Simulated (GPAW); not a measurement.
# Quasiparticle gap of ZrS2 (1T monolayer) in GPAW

Aim: the G0W0 gap of ZrS2 (1T monolayer) on LDA, step by step.

Program: GPAW 26.7.0. Level of theory: LDA and many-body steps on it, plane waves. Results are calculated unless marked as measured.

**1. Set-up**

The cell holds 3 atoms: 1 Zr and 2 S. Cell: a = 4.083 Å, b = 4.083 Å, c = 14.300 Å, α = 90.0°, β = 90.0°, γ = 120.0°. Vacuum lies along c.

The start is a generated structure, not a measured one.

**2. Relaxation**

This step: GPAW 26.7.0; DFT, LDA, plane waves, PAW.

Gaps follow bond lengths, so the structure is brought to rest first.

The input, run.py:

```python
import json
import numpy as np
from gpaw.mpi import world
from ase import Atoms
from ase.constraints import FixSymmetry
from ase.filters import FrechetCellFilter
from ase.optimize import BFGS
from gpaw import GPAW, PW, FermiDirac

atoms = Atoms(['Zr', 'S', 'S'],
    cell=[[4.0833875000, 0.0000000000, 0.0000000000],
      [-2.0416937500, 3.5363173085, 0.0000000000],
      [0.0000000000, 0.0000000000, 14.3000000000]],
    scaled_positions=[[0.0000000000, 0.0000000000, 0.5000000000],
      [0.3333333333, 0.6666666667, 0.6160304632],
      [0.6666666667, 0.3333333333, 0.3839695368]],
    pbc=(True, True, False))
atoms.set_constraint(FixSymmetry(atoms))
atoms.calc = GPAW(mode=PW(550),
    xc='LDA',
    kpts={'size': (9, 9, 1), 'gamma': True},
    occupations=FermiDirac(0.02),
    convergence={'density': 1e-5},
    txt='relax.txt')
steps = []
opt = BFGS(FrechetCellFilter(atoms, mask=[1, 1, 0, 0, 0, 1]), logfile='bfgs.log')
opt.attach(lambda: steps.append([atoms.get_potential_energy(), atoms.cell[:], atoms.positions.copy(), atoms.get_forces()]))
converged = opt.run(fmax=0.03, steps=50)
res = {'converged': bool(converged), 'steps': steps, 'cell': atoms.cell[:], 'frac': atoms.get_scaled_positions()}

if world.rank == 0:
    with open('result.json', 'w') as f:
        json.dump(res, f, default=lambda x: x.tolist())
```

On the command line:

```
$ mpirun -n 4 gpaw python run.py
```

Numbers of over 12 decimals in the logs are rounded to 6 here.

Output:

```text
Step     Time          Energy          fmax
BFGS:    0       -19.765764        3.717338
BFGS:    1       -20.378308        3.400504
BFGS:    2       -21.990033        1.442335
[...]
BFGS:    8       -22.190695        0.090080
BFGS:    9       -22.191380        0.024563
```

Run time: 57 s. Hardware: 4 MPI ranks of Arm Neoverse V1, shared host; peak memory 0.98 GiB; 3.8 min of CPU time.

The steps of the relaxation:

```
step  energy less that of the first step (eV)  largest force (eV/Å)
   1                                   0.0000                2.9397
   2                                  -0.6125                2.6808
   3                                  -2.2243                0.9478
   4                                  -2.3334                1.0750
   5                                  -2.4117                0.1132
   6                                  -2.4142                0.1824
   7                                  -2.4179                0.2329
   8                                  -2.4222                0.2032
   9                                  -2.4249                0.0901
  10                                  -2.4256                0.0165
```

The atoms that moved most (Å):

```
atom     dx     dy      dz  length
  S3  0.000  0.000   0.219   0.219
  S2  0.000  0.000  -0.219   0.219
```

The relaxed structure:

```
Zr S
1.0
     3.59575    0.00000    0.00000
    -1.79788    3.11401    0.00000
     0.00000    0.00000   14.30000
Zr S
1 2
Direct
  0.00000 0.00000 0.50000
  0.33333 0.66667 0.60070
  0.66667 0.33333 0.39930
```

**3. Ground state**

The ground-state density comes first.

The input, run.py:

```python
import json
import numpy as np
from gpaw.mpi import world
from ase import Atoms
from gpaw import GPAW, PW, FermiDirac

atoms = Atoms(['Zr', 'S', 'S'],
    cell=[[3.5957517216, 0.0000000000, 0.0000000000],
      [-1.7978758608, 3.1140123366, 0.0000000000],
      [0.0000000000, 0.0000000000, 14.3000000000]],
    scaled_positions=[[0.0000000000, 0.0000000000, 0.5000000000],
      [0.3333333333, 0.6666666667, 0.6007017795],
      [0.6666666667, 0.3333333333, 0.3992982205]],
    pbc=(True, True, False))
calc = GPAW(mode=PW(450),
    xc='LDA',
    kpts={'size': (12, 12, 1), 'gamma': True},
    occupations=FermiDirac(0.001),
    nbands=-7,
    convergence={'density': 1e-6, 'bands': -3},
    maxiter=100,
    txt='gs.txt')
atoms.calc = calc
res = {'energy': atoms.get_potential_energy()}
kpts = calc.get_ibz_k_points()
res['kpts'] = kpts
res['eigenvalues'] = [calc.get_eigenvalues(kpt=k) for k in range(len(kpts))]
res['n_electrons'] = calc.get_number_of_electrons()
calc.write('gs.gpw')

if world.rank == 0:
    with open('result.json', 'w') as f:
        json.dump(res, f, default=lambda x: x.tolist())
```

On the command line:

```
$ mpirun -n 4 gpaw python run.py
```

Output:

```text
__  _  _
 | _ |_)|_||  |
 |__||  | ||/\| - 26.7.0

Input parameters:
  mode=PW(ecut=450.000000),
  convergence={'density': 1e-06, 'bands': -3},
  kpts=MonkhorstPack(size=(12, 12, 1), gamma=True),
  maxiter=100,
  nbands=-7,
  occupations=Occupations(name='fermi-dirac', width=0.001, fixmagmom=False),
  xc=XC(name='LDA')
  [... matrices ...]
Diagonalizing LCAO Hamiltonian
Converting LCAO to pw mode

         S

       Zr
            S

Atoms  # Å, Bohr magnetons
|   | symbol |         x |        y |        z |    initial magnetic moments |
| 0 |     Zr |  0.000000 | 0.000000 | 7.150000 | ( 0.0000,  0.0000,  0.0000) |
| 1 |      S | -0.000000 | 2.076008 | 8.590035 | ( 0.0000,  0.0000,  0.0000) |
| 2 |      S |  1.797876 | 1.038004 | 5.709965 | ( 0.0000,  0.0000,  0.0000) |

Unit cell  # Å
| periodic |         x |        y |         z |   lengths |     angles |
|      yes |  3.595752 | 0.000000 |  0.000000 |  3.595752 |  90.000000 |
|      yes | -1.797876 | 3.114012 |  0.000000 |  3.595752 |  90.000000 |
|       no |  0.000000 | 0.000000 | 14.300000 | 14.300000 | 120.000000 |

Number of symmetries: 12
Symmetry operations  # r_c * U_cc + t_c -> r_c
|    | kind |            matrix            |
|  0 |  σ   |  1, 1, 0,  0,-1, 0,  0, 0, 1 |
|  1 |  S6  |  1, 1, 0, -1, 0, 0,  0, 0,-1 |
|  2 |  E   |  1, 0, 0,  0, 1, 0,  0, 0, 1 |
|  3 |  C2  |  1, 0, 0, -1,-1, 0,  0, 0,-1 |
|  4 |  C2  |  0, 1, 0,  1, 0, 0,  0, 0,-1 |
|  5 |  C3  |  0, 1, 0, -1,-1, 0,  0, 0, 1 |
|  6 |  S6  |  0,-1, 0,  1, 1, 0,  0, 0,-1 |
|  7 |  σ   |  0,-1, 0, -1, 0, 0,  0, 0, 1 |
|  8 |  σ   | -1, 0, 0,  1, 1, 0,  0, 0, 1 |
|  9 |  i   | -1, 0, 0,  0,-1, 0,  0, 0,-1 |
| 10 |  C3  | -1,-1, 0,  1, 0, 0,  0, 0, 1 |
| 11 |  C2  | -1,-1, 0,  0, 1, 0,  0, 0,-1 |

BZ-sampling:
  Number of BZ points: 144
  Number of IBZ points: 19

  Monkhorst-Pack size: [12, 12, 1]
  Monkhorst-Pack shift: [0.041667, 0.041667, 0.0]

K-points  # in reciprocal-cell coordinates
|     |                                coordinates |     weight |
|   0 | ( -0.00000000,  -0.00000000,   0.00000000) | 0.00694444 |
|   1 | (  0.08333333,  -0.00000000,   0.00000000) | 0.04166667 |
|   2 | (  0.16666667,  -0.08333333,   0.00000000) | 0.04166667 |
|   3 | (  0.16666667,  -0.00000000,   0.00000000) | 0.04166667 |
|   4 | (  0.25000000,  -0.08333333,   0.00000000) | 0.08333333 |
|   5 | (  0.25000000,  -0.00000000,   0.00000000) | 0.04166667 |
|   6 | (  0.33333333,  -0.16666667,   0.00000000) | 0.04166667 |
|   7 | (  0.33333333,  -0.08333333,   0.00000000) | 0.08333333 |
|   8 | (  0.33333333,  -0.00000000,   0.00000000) | 0.04166667 |
|   9 | (  0.33333333,   0.33333333,   0.00000000) | 0.01388889 |
| ... |                                            |            |
|  18 | (  0.50000000,   0.50000000,   0.00000000) | 0.02083333 |

Plane wave coefficients: 3488
Cutoff: 450.000000 eV

Spin-components: 1 (collinear spins)
Bands:           19
Projectors:      16
Spin-degeneracy: 2
Datatype:        complex128

  Storage: CPU
  Wave functions: 20_036_944 bytes (5_009_236 per core)
  Projectors: 24_255_248 bytes (6_063_812 per core)
  [... matrices ...]
Parallelization:
  kpt:    4
  domain: 1
  band:   1

Density:
  Valence electrons: 24.0
  Components: 1
  Grid points: [18 18 70]
  Charge: 0.0  # |e|

Potential:
  Grid points: [18 18 70]

species:
  Zr:
    name:    Zirconium
    Z:       40.0
    valence: 12
    core:    28
    charge:  0.0  # [|e|]
    compensation charges:
      type: gauss
      rc: 0.40  # [Å]
      lmax: 2
    cutoffs:
      filter: 2.39  # [Å]
      core: 1.59  # [Å]
    projectors
    | kind |    occ | energy [eV] | rcut [Å] |
    |   4s |  2.000 |     -54.491 |    1.323 |
    |   5s |  2.000 |      -4.587 |    1.323 |
    |   4p |  6.000 |     -32.510 |    1.334 |
    |   5p |  0.000 |      -1.548 |    1.334 |
    |   4d |  2.000 |      -3.736 |    1.244 |
    |    d |        |      23.475 |    1.244 |

    Using partial waves for Zr as LCAO basis

  S:
    name:    Sulfur
    Z:       16.0
    valence: 6
    core:    10
    charge:  0.0  # [|e|]
    compensation charges:
      type: gauss
      rc: 0.24  # [Å]
      lmax: 2
    cutoffs:
      filter: 1.77  # [Å]
      core: 1.66  # [Å]
    projectors
    | kind |    occ | energy [eV] | rcut [Å] |
    |   3s |  2.000 |     -17.278 |    0.974 |
    |   3p |  4.000 |      -7.106 |    0.979 |
    |    s |        |       9.933 |    0.974 |
    |    p |        |      20.105 |    0.979 |
    |    d |        |       0.000 |    0.900 |

    Using partial waves for S as LCAO basis

Reference energy: -119435.730582  # eV

eigensolver:
  PPCG
  Converge bands: -3
  niter=2

density mixing:
  MSR1-Mixer
  Pratt-step length: 0.05
  Maximum mixing coefficient: 0.75
  Old densities: 10
  SVD Regularization: 0.005
  Good broyden scale: 1.0
  Trust region scale: 1.0
  Backstep threshold: 4.0
  History deletion threshold: 6.0
  Fourier metric: weight=20.0, sigma=0.015

occupation numbers:
  Fermi-Dirac:
    width: 0.0010  # eV

poisson solver:
  ecut: 3600.000000  # eV

xc functional:
  name: None

Initialization done in: 0.942 s

convergence criteria:
- Maximum integral of absolute [dens]ity change: 1e-06 electrons / valence electron
- Maximum [total energy] change in last 3 cyles: 0.0005 eV / valence electron
- Maximum integral of absolute [eigenst]ate change: 4e-08 eV^2 / valence electron
maximum number of iterations: 100

SCF iterations
|iter     |     time |      energy | eigst |  dens |
|iter:   1|  |  -22.887913 | +0.79 |       |
|iter:   2|  |  -22.759751 | -0.84 | -1.04 |
|iter:   3|  |  -22.240172 | -0.76 | -1.09 |
|iter:   4|  |  -22.179232 | -1.01 | -1.51 |
|iter:   5|  |  -22.154086 | -1.93 | -1.73 |
|iter:   6|  |  -22.152641 | -3.34 | -2.03 |
|iter:   7|  |  -22.152641c| -4.42 | -3.17 |
|iter:   8|  |  -22.152643c| -5.41 | -3.61 |
|iter:   9|  |  -22.152643c| -6.38 | -4.45 |
|iter:  10|  |  -22.152643c| -7.20 | -5.05 |
|iter:  11|  |  -22.152643c| -7.65c| -5.59 |
|iter:  12|  |  -22.152643c| -8.09c| -6.19c|

Converged in 12 steps
SCF loop duration: 6.366 s (0.530 s/step)
Energy contributions relative to reference atoms: (reference = -119435.730582)
  [... matrices ...]
Energy contributions:
  Kinetic:          21.442393
  Coulomb:         -24.039555
  Zero:              0.311150
  External:          0.000000
  Xc:              -19.866631
  Entropy:          -0.000000
  Spinorbit:         0.000000
  ----------------------------
  Free energy:     -22.152643
  Extrapolated:    -22.152643

dipole moment: (-6.569764, -11.379164, 0.000004)  # |e|*Ang

Fermi level: -1.521
Eigenvalues  # (at kpt = [-0.000, -0.000, 0.000])
| band index |      eig [eV] | occ [0-2] |
|          0 |       -50.305 |     2.000 |
|        ... |               |           |
|          4 |       -14.324 |     2.000 |
|          5 |       -13.048 |     2.000 |
|          6 |        -5.716 |     2.000 |
|          7 |        -4.471 |     2.000 |
|          8 |        -4.471 |     2.000 |
|          9 |        -2.720 |     2.000 |
|         10 |        -1.698 |     2.000 |
|         11 |        -1.698 |     2.000 |
|         12 |        -0.136 |     0.000 |
|         13 |        -0.136 |     0.000 |
|         14 |         0.805 |     0.000 |
|         15 |         3.677 |     0.000 |
|         16 |         3.677 |     0.000 |
|         17 |         3.796 |     0.000 |
|         18 |         4.332 |     0.000 |

Gap: 0.949 eV
Transition (v -> c):
  (s=0, k=0, n=11, [-0.00, -0.00, 0.00]) -> (s=0, k=18, n=12, [0.50, 0.50, 0.00])
Direct/indirect transitions are different
Direct gap: 1.562 eV
Transition at: (s=0, k=0, n=11, [-0.00, -0.00, 0.00])
vacuum-level: 4.787  # V
# Writing to gs.gpw (mode='')
  [... matrices ...]
```

Run time: 9 s. Hardware: 4 MPI ranks; peak memory 0.71 GiB.

Numbers from this step:

```yaml
total_energy: -22.15 eV
gap: 0.9490 eV
k_of_the_valence_top: 0, 0, 0
k_of_the_conduction_bottom: 0.5, 0.5, 0
least_direct_gap: 1.562 eV
```

The gap is indirect, with the least direct gap 0.61 eV higher.

**4. Bands along the symmetry lines**

The cheap functional maps the bands first; the places of the edges decide which points the dearer methods must see.

The input, run.py:

```python
import json
import numpy as np
from gpaw.mpi import world
from gpaw import GPAW

path = [[0.000000, 0.000000, 0.000000],
    [0.062500, 0.000000, 0.000000],
    [0.125000, 0.000000, 0.000000],
    [0.187500, 0.000000, 0.000000],
    [0.250000, 0.000000, 0.000000],
    [0.312500, 0.000000, 0.000000],
    [0.375000, 0.000000, 0.000000],
    [0.437500, 0.000000, 0.000000],
    [0.500000, 0.000000, 0.000000],
    [0.479167, 0.041667, 0.000000],
    [0.458333, 0.083333, 0.000000],
    [0.437500, 0.125000, 0.000000],
    [0.416667, 0.166667, 0.000000],
    [0.395833, 0.208333, 0.000000],
    [0.375000, 0.250000, 0.000000],
    [0.354167, 0.291667, 0.000000],
    [0.333333, 0.333333, 0.000000],
    [0.291667, 0.291667, 0.000000],
    [0.250000, 0.250000, 0.000000],
    [0.208333, 0.208333, 0.000000],
    [0.166667, 0.166667, 0.000000],
    [0.125000, 0.125000, 0.000000],
    [0.083333, 0.083333, 0.000000],
    [0.041667, 0.041667, 0.000000],
    [0.000000, 0.000000, 0.000000]]
calc = GPAW('gs.gpw').fixed_density(kpts=path,
    symmetry='off',
    nbands=22,
    convergence={'bands': 18},
    txt='bands.txt')
res = {}
kpts = calc.get_ibz_k_points()
res['kpts'] = kpts
res['eigenvalues'] = [calc.get_eigenvalues(kpt=k) for k in range(len(kpts))]
res['n_electrons'] = calc.get_number_of_electrons()

if world.rank == 0:
    with open('result.json', 'w') as f:
        json.dump(res, f, default=lambda x: x.tolist())
```

On the command line:

```
$ mpirun -n 4 gpaw python run.py
```

Output:

```text
Diagonalizing LCAO Hamiltonian
Converting LCAO to pw mode
convergence criteria:
- Maximum integral of absolute [eigenst]ate change: 4e-08 eV^2 / valence electron
maximum number of iterations: 100

SCF iterations
|iter     |     time |      energy | eigst |  dens |
|iter:   1|  |             | +1.03 |       |
|iter:   2|  |             | -0.31 |       |
|iter:   3|  |             | -0.99 |       |
[...]
|iter:  11|  |             | -6.44 |       |
|iter:  12|  |             | -6.99 |       |
|iter:  13|  |             | -7.53c|       |
SCF steps: 13
  __  _  _
 | _ |_)|_||  |
 |__||  | ||/\| - 26.7.0

Input parameters:
  mode=PW(ecut=450.000000),
  convergence={'bands': 18},
  gpts=array([18, 18, 70]),
  kpts=KPoints(kpts=array([[0.      , 0.      , 0.      ],
         [0.0625  , 0.      , 0.      ],
         [0.125   , 0.      , 0.      ],
         [0.1875  , 0.      , 0.      ],
[...]
[0.479167, 0.041667, 0.      ],
         [0.458333, 0.083333, 0.      ],
[...]
[0.416667, 0.166667, 0.      ],
[...]
[0.25    , 0.25    , 0.      ],
[...]
[0.125   , 0.125   , 0.      ],
         [0.083333, 0.083333, 0.      ],
         [0.041667, 0.041667, 0.      ],
         [0.      , 0.      , 0.      ]])),
  maxiter=100,
  nbands=22,
  occupations=Occupations(name='fermi-dirac', width=0.001, fixmagmom=False),
  parallel={},
  symmetry=Symmetry(point_group=False, time_reversal=False),
  xc=XC(name='LDA')
  [... matrices ...]
timing:  # [seconds]
  Total: 0.024  # ━━━━━━━━━━━━━━━━━━━━━━━━━━━━━━━━━━━━━━━━━━━━━━━━━━━━━━━━━━━
```

Elapsed: 12 s, on 4 MPI ranks; peak memory 0.78 GiB.

Numbers from this step:

| Item | Value |
| --- | --- |
| gap | 0.9490 eV |
| k of the valence top | 0, 0, 0 |
| k of the conduction bottom | 0.5, 0, 0 |
| least direct gap | 1.562 eV |

The gap is 0.949 eV, as in the run before at this level.

The electronic bands at the labelled points (eV, zero at the top of the highest filled band):

```
  point  band 9  band 10  band 11  band 12  band 13  band 14  band 15  band 16
      Γ   -2.77    -1.02     0.00     0.00     1.56     1.56     2.50     5.37
halfway   -2.51    -2.47    -0.92    -0.54     1.34     2.85     3.21     4.63
      M   -2.56    -2.46    -1.27    -0.96     0.95     3.47     3.83     5.80
halfway   -2.40    -2.25    -1.91    -1.33     1.71     3.37     3.47     5.16
      K   -3.31    -1.95    -1.95    -1.68     2.36     3.16     3.16     5.45
halfway   -2.89    -2.08    -1.67    -0.56     1.99     2.29     3.58     4.62
      Γ   -2.77    -1.02     0.00     0.00     1.56     1.56     2.50     5.37
```

**5. Empty states on the mesh, 9×9×1 mesh, 270 bands**

The sums over transitions need many empty states on a uniform mesh; this step solves for them.

The input, run.py:

```python
import json
import numpy as np
from gpaw.mpi import world
from gpaw import GPAW

calc = GPAW('gs.gpw').fixed_density(kpts={'size': (9, 9, 1), 'gamma': True},
    parallel={'domain': 1, 'band': 1},
    txt='nscf.txt')
calc.diagonalize_full_hamiltonian(nbands=270)
calc.write('full.gpw', mode='all')
res = {}
kpts = calc.get_ibz_k_points()
res['kpts'] = kpts
res['eigenvalues'] = [calc.get_eigenvalues(kpt=k) for k in range(len(kpts))]
res['n_electrons'] = calc.get_number_of_electrons()

if world.rank == 0:
    with open('result.json', 'w') as f:
        json.dump(res, f, default=lambda x: x.tolist())
```

On the command line:

```
$ mpirun -n 4 gpaw python run.py
```

Output:

```text
Diagonalizing LCAO Hamiltonian
Converting LCAO to pw mode
convergence criteria:
- Maximum integral of absolute [eigenst]ate change: 4e-08 eV^2 / valence electron
maximum number of iterations: 100

SCF iterations
|iter     |     time |      energy | eigst |  dens |
|iter:   1|  |             | +0.89 |       |
|iter:   2|  |             | -0.72 |       |
|iter:   3|  |             | -1.44 |       |
[...]
|iter:  11|  |             | -6.59 |       |
|iter:  12|  |             | -7.39 |       |
|iter:  13|  |             | -7.83c|       |
SCF steps: 13
  __  _  _
 | _ |_)|_||  |
 |__||  | ||/\| - 26.7.0

Input parameters:
  mode=PW(ecut=450.000000),
  convergence={'density': 1e-06, 'bands': -3},
  gpts=array([18, 18, 70]),
  kpts=MonkhorstPack(size=(9, 9, 1), gamma=True),
  maxiter=100,
  nbands=19,
  occupations=Occupations(name='fermi-dirac', width=0.001, fixmagmom=False),
  parallel={'domain': 1, 'band': 1},
  xc=XC(name='LDA')
Matrix size: 3469x3469
# Writing to full.gpw (mode='all')
  [... matrices ...]

timing:  # [seconds]
  Total: 110.611  # ━━━━━━━━━━━━━━━━━━━━━━━━━━━━━━━━━━━━━━━━━━━━━━━━━━━━━━━━━
```

It took 1.9 min on 4 MPI ranks; peak memory 4.6 GiB.

Numbers from this step:

```yaml
gap: 0.9734 eV
k_of_the_valence_top: 0, 0, 0
k_of_the_conduction_bottom: 0.4444, 0, 0
least_direct_gap: 1.562 eV
k_points_computed: 12
lowest_point_of_the_top_converged_band_above_the_valence_top: 76.0701 eV
```

On this mesh the gap is 0.973 eV.

[end of part 1 of 2]

[Paths, hosts, dates, memory and timing lines, banners, echoed tables and standing remarks are left out of the program output.]

[Logs are printed without paths, hosts, clocks, repeated set-up lines and the standing remarks that a program may print on its own settings, such as how far it seeks lower states.]

[Runs of the session that timed out or met a known fault of the program may be left out.]

[Hosts, paths, dates, database ids (printed as entryN), source tags and the programs' standing remarks are cut or masked in the printed files.]
